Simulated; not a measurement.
# WSSe/WSSe (multilayer of trigonal-prismatic sheets): the gap up the ladder of methods, part 2 of 2

Wanted: a ladder of band gaps for WSSe/WSSe (multilayer of trigonal-prismatic sheets), from density functionals to G0W0.

Density functionals, hybrids and G0W0, plane waves, PAW. Known limits of the many-body steps: finite bands, screening cutoff and k mesh; no spin-orbit coupling in G0W0; screening cutoff under 40 eV in some runs.

So far. Step 2 (LDA on the 9×9×1 mesh): Over mesh and path the gap is 1.039 eV, from k = Γ to k = (0.167, 0.167, 0.000). The least direct gap found is 1.287 eV, at k = (0.333, 0.333, 0.000). On the 9×9×1 mesh alone the same run gives 1.128 eV, so that mesh misses an edge of LDA: 1.128 − 1.039 = +0.089 eV. The program's warnings for this run: xc potential rough in thin density.

**4. HSE06 on the 9×9×1 mesh**

HSE06 mixes in a quarter of exact exchange at short range.

This step: DFT, HSE06, plane waves, PAW; PAW set soft_1.

Contents of input.yaml:

```yaml
crystal:
  lattice:
    - [3.1864579694, 0.0, 0.0]
    - [-1.5932289847, 2.7595535496, 0.0]
    - [0.0, 0.0, 42.1]
  atoms:
    - { symbol: W, position: [0.3333333333, 0.6666666667, 0.4279792488] }
    - { symbol: S, position: [0.6666666667, 0.3333333333, 0.4643097238] }
    - { symbol: Se, position: [0.6666666667, 0.3333333333, 0.3876517876] }
    - { symbol: W, position: [0.6666666667, 0.3333333333, 0.576093483] }
    - { symbol: S, position: [0.3333333333, 0.6666666667, 0.6123482124] }
    - { symbol: Se, position: [0.3333333333, 0.6666666667, 0.535689296] }
  periodic: [true, true, false]
kpoints:
  mp_grid: { grid: [9, 9, 1] }
  band_path:
    path:
      - [0.0, 0.0, 0.0]
      - [0.5, 0.0, 0.0]
      - [0.3333333333, 0.3333333333, 0.0]
      - [0.1666666667, 0.1666666667, 0.0]
    npoints: 1
hamiltonian:
  xc: hse06
  pseudopotentials: { kind: paw, paw: { folder: soft_1 } }
scf:
  occupations: { method: fixed }
  n_extra_bands: 6
output:
  eigenvalues: true
  write_density: true
  write_potential: true
  elf: true
  volumetric_format: npy
```

Run with:

```console
> dft run input.yaml --threads 3 --pin off --max-ram 92160MiB --backend cuda --events-out ev --progress --plain --runs-dir out --devices 1 --max-vram 13GiB
```

Numbers of over 12 decimals in the logs are rounded to 6 here.

Output:

```text
[...]
GPUs: using 1 of 1 available (devices: 1).
[...]
davidson cushion auto → on  (no smearing: the cushion is to keep the highest requested band from converging to the state above it; pin scf.eigensolver.cushion to override)
[...]
GPU FFT provider: cuFFT
GPU libraries: cuBLAS 13.8.2, cuFFT 12.4.0, cuSOLVER 12.3.4
Crystal: 6 atoms, lattice volume = 370.194 Å³
Basis set: ecut = 420 eV, 7281 PW (Γ)
[...]
k-point 0: bands = [... 32 lower, -6.8533, -6.8533, -6.1737, -5.3679, -2.3740, -2.3740, -2.0767, -2.0767, ... 2 higher]
  k-point 1: bands = [... 32 lower, -7.1500, -7.0107, -6.2307, -5.6234, -2.7871, -2.4838, -2.4100, -2.0129, ... 2 higher]
  k-point 2: bands = [... 32 lower, -7.3710, -7.3705, -6.9054, -6.2863, -3.4337, -2.8156, -2.6852, -2.0997, ... 2 higher]
  k-point 11: bands = [... 32 lower, -8.8290, -8.2409, -6.1602, -5.4622, -3.7505, -3.0525, -2.4816, -1.4814, ... 2 higher]
  the weakly bound empty levels are not read free of the cell's end (exact_exchange)
[key lines of the parts left out:]
Free energy (F): -33524.033290 eV
Fermi energy:    -5.367941 eV
```

Wall time 41 s (1 × NVIDIA H100 80GB HBM3 (shared by 6 runs) with 3 threads of AMD EPYC 7R13 (Zen 3), shared host); peak memory 2.1 GiB; 74 s of CPU time.

This step gave:

| Property | Result |
| --- | --- |
| gap | 1.578 eV |
| valence top at | Γ |
| conduction bottom at | k = (0.167, 0.167, 0.000) |
| least direct gap | 1.712 eV |
| ionisation potential (top face) | 6.092 eV |
| electron affinity (top face) | 4.513 eV |
| exact-exchange fraction | 0.25 |

Over mesh and listed points the gap is 1.578 eV, from k = Γ to k = (0.167, 0.167, 0.000). The least direct gap found is 1.712 eV, at k = (0.333, 0.333, 0.000). On the 9×9×1 mesh alone the same run gives 1.617 eV, so that mesh misses an edge of HSE06: 1.617 − 1.578 = +0.039 eV. HSE06 against LDA: 1.578 − 1.039 = +0.539 eV, with the same mesh, files and cutoff, and both edges at the same k points. The program's warnings for this run: metallic iterate; xc potential rough in thin density.

**5. G0W0@LDA, 9×9×1 mesh, 492 empty bands, screening to 70 eV, PAW set soft_1 files**

G0W0 replaces the xc potential by a self-energy built once from the orbitals of the start. Levels are corrected in the window of bands that the input names, at points of the mesh.

This step: G0W0 on LDA, plane waves, PAW; PAW set soft_1.

Contents of input.yaml:

```yaml
crystal:
  lattice:
    - [3.1864579694, 0.0, 0.0]
    - [-1.5932289847, 2.7595535496, 0.0]
    - [0.0, 0.0, 42.1]
  atoms:
    - { symbol: W, position: [0.3333333333, 0.6666666667, 0.4279792488] }
    - { symbol: S, position: [0.6666666667, 0.3333333333, 0.4643097238] }
    - { symbol: Se, position: [0.6666666667, 0.3333333333, 0.3876517876] }
    - { symbol: W, position: [0.6666666667, 0.3333333333, 0.576093483] }
    - { symbol: S, position: [0.3333333333, 0.6666666667, 0.6123482124] }
    - { symbol: Se, position: [0.3333333333, 0.6666666667, 0.535689296] }
  periodic: [true, true, false]
kpoints:
  mp_grid: { grid: [9, 9, 1] }
hamiltonian:
  xc: lda
  pseudopotentials: { kind: paw, paw: { folder: soft_1 }, xc_functional: pbe }
scf:
  occupations: { method: fixed }
  convergence: { dr2_threshold: 1.0e-10 }
gw:
  n_empty_bands: 492
  ecut_chi: 70.0
  qp_bands: [v2, c2]
  qp_kpoints: band_edges
  screening: { model: contour_deformation }
```

Output:

```text
GPUs: using 1 of 1 available (devices: 1).
[...]
GPU FFT provider: cuFFT
GPU libraries: cuBLAS 13.8.2, cuFFT 12.4.0, cuSOLVER 12.3.4
Crystal: 6 atoms, lattice volume = 370.194 Å³
Basis set: ecut = 420 eV, 7281 PW (Γ)
Bands: 44, of which v1, the nominal top of the filled ones, is band 36 counted from 1 (35 counted from 0)
Symmetry: 6 space group operations
[...]
k-points: 12 of 81 (time reversal used)
[...]
1    38     -3.0348   -13.8925    -4.0155   -18.7339  0.7486    -2.1919    -2.2088  root
[...]
11    35     -5.9967   -18.5786     0.4978   -18.2555  0.7505    -5.8225    -5.8221  root
    11    36     -5.3876   -18.5652     0.4714   -18.2769  0.7507    -5.2049    -5.2045  root
    11    37     -4.1001   -15.7714    -3.6162   -20.2311  0.7491    -3.2418    -3.2566  root
    11    38     -3.4912   -15.7644    -3.6199   -20.2332  0.7484    -2.6275    -2.6423  root
[key lines of the parts left out:]
SCF converged after 18 iterations
Free energy (F): -32771.400274 eV
Fermi energy:    -5.250675 eV
```

It took 76 s on 1 × NVIDIA H100 80GB HBM3 (shared by 6 runs) with 3 threads; peak memory 2.6 GiB; 2.2 min of CPU time.

This step gave:

```yaml
bands_summed: 528
plane_waves_in_the_screening_matrix: 489
g0w0_gap_over_the_corrected_points: 1.714 eV
k_of_the_valence_top: 0, 0, 0
k_of_the_conduction_bottom: 0.1111, 0.2222, 0
starting_gap_on_the_mesh: 1.129 eV
z_at_the_valence_top: 0.7493
z_at_the_conduction_bottom: 0.7573
least_direct_g0w0_gap_over_the_corrected_points: 1.948 eV
```

Over 11 of 12 irreducible mesh points the G0W0 gap is 1.714 eV, from k = Γ to k = (0.111, 0.222, 0.000). The LDA gap of this run on the mesh is 1.129 eV. The two states that bound the G0W0 gap lie that far apart at the start, so the correction of the gap is 1.714 − 1.129 = +0.585 eV.

**6. All levels together**

Each gap is the least one over the points named; times are wall times on shared hosts, not benchmarks. A G0W0 time includes the run's own self-consistent start. Runs with listed points see these and the mesh alone, so an edge that moves elsewhere is missed. Rows marked * are further runs, not shown as steps, whose inputs differ from the G0W0 step on the same start in the columns given; solver thresholds can differ too.

```csv
level,mesh,"files, cutoff","bands summed, screening",points,gap (eV),valence top,conduction bottom,least direct gap (eV),time
LDA,9×9×1,"soft_1 PAW, 420 eV",-,mesh and path,1.039,Γ,"(0.167, 0.167, 0.000)",1.287,7.5 s
LDA+SOC,9×9×1,"soft_1 PAW, 420 eV",-,mesh and listed points,0.870,"(0.333, 0.333, 0.000)","(0.167, 0.167, 0.000)",1.021,10 s
HSE06,9×9×1,"soft_1 PAW, 420 eV",-,mesh and listed points,1.578,Γ,"(0.167, 0.167, 0.000)",1.712,41 s
G0W0@LDA*,9×9×1,"soft_1 PAW, 420 eV","232, 38 eV",11 of 12 irreducible mesh points,1.669,Γ,"(0.111, 0.222, 0.000)",1.971,38 s
G0W0@LDA,9×9×1,"soft_1 PAW, 420 eV","528, 70 eV",11 of 12 irreducible mesh points,1.714,Γ,"(0.111, 0.222, 0.000)",1.948,76 s
```

**7. Results**

```
LDA, over mesh and path                                            : 1.039 eV
LDA+SOC, over mesh and listed points                               : 0.870 eV
HSE06, over mesh and listed points                                 : 1.578 eV
G0W0@LDA (528 bands, 9×9×1), over 11 of 12 irreducible mesh points : 1.714 eV
known limits                                                       : finite bands, screening cutoff and k mesh; no spin-orbit coupling in G0W0; screening cutoff under 40 eV in some runs
```

What this shows: The rows run from 0.870 eV (LDA+SOC) to 1.714 eV (G0W0@LDA (528 bands, 9×9×1)). They differ in bands and screening cutoff of G0W0 and the points over which the gap was sought as well as in level, so only pairs that share these are like for like. HSE06 against LDA: 1.578 − 1.039 = +0.539 eV, with the same mesh, files and cutoff, and both edges at the same k points. G0W0@LDA (528 bands, 9×9×1) moves the gap of its own start on the mesh by 1.714 − 1.129 = +0.585 eV, between the same two levels. Over mesh and path, LDA puts the conduction bottom at k = (0.167, 0.167, 0.000), where no G0W0 correction was computed. The G0W0 gap over the whole zone is therefore not known from this run; at its settings it can only be equal to or under the 1.714 eV found, and no correction is carried over from another point. For the start itself the gap is 1.039 eV over mesh and path and 1.129 eV on the mesh of the G0W0 run. What spin-orbit coupling does to the G0W0 levels was not computed, so no sum with the G0W0 gap is formed. For G0W0@LDA: from 232 bands and 38 eV to 528 bands and 70 eV the gap moves by 1.714 − 1.669 = +0.045 eV; bands and screening cutoff rise together, so their parts are not told apart. Two runs can't test a law of convergence, so the limit is not known. The G0W0 runs are scalar-relativistic. No pair of G0W0 runs that differ in the mesh alone is shown (9×9×1 is a supercell whose nearest images lie 29 Å apart), so the error from the mesh is not known here. G0W0 is shown with one set of atomic data (soft_1 PAW), so the error from the files is not known here. A screening cutoff under 40 eV is crude: G0W0@LDA with 232 bands at 38 eV.

[Paths, hosts, dates, memory and timing lines, banners, echoed tables and standing remarks are left out of the program output.]

[Logs are printed without paths, hosts, clocks, repeated set-up lines and the standing remarks that a program may print on its own settings, such as how far it seeks lower states.]

[Runs of the session that timed out or met a known fault of the program may be left out.]

[Cells called generated may have been cut or substituted from an entry of the Crystallography Open Database or the Materials Project.]

[Hosts, paths, dates, database ids (printed as entryN), source tags and the programs' standing remarks are cut or masked in the printed files.]
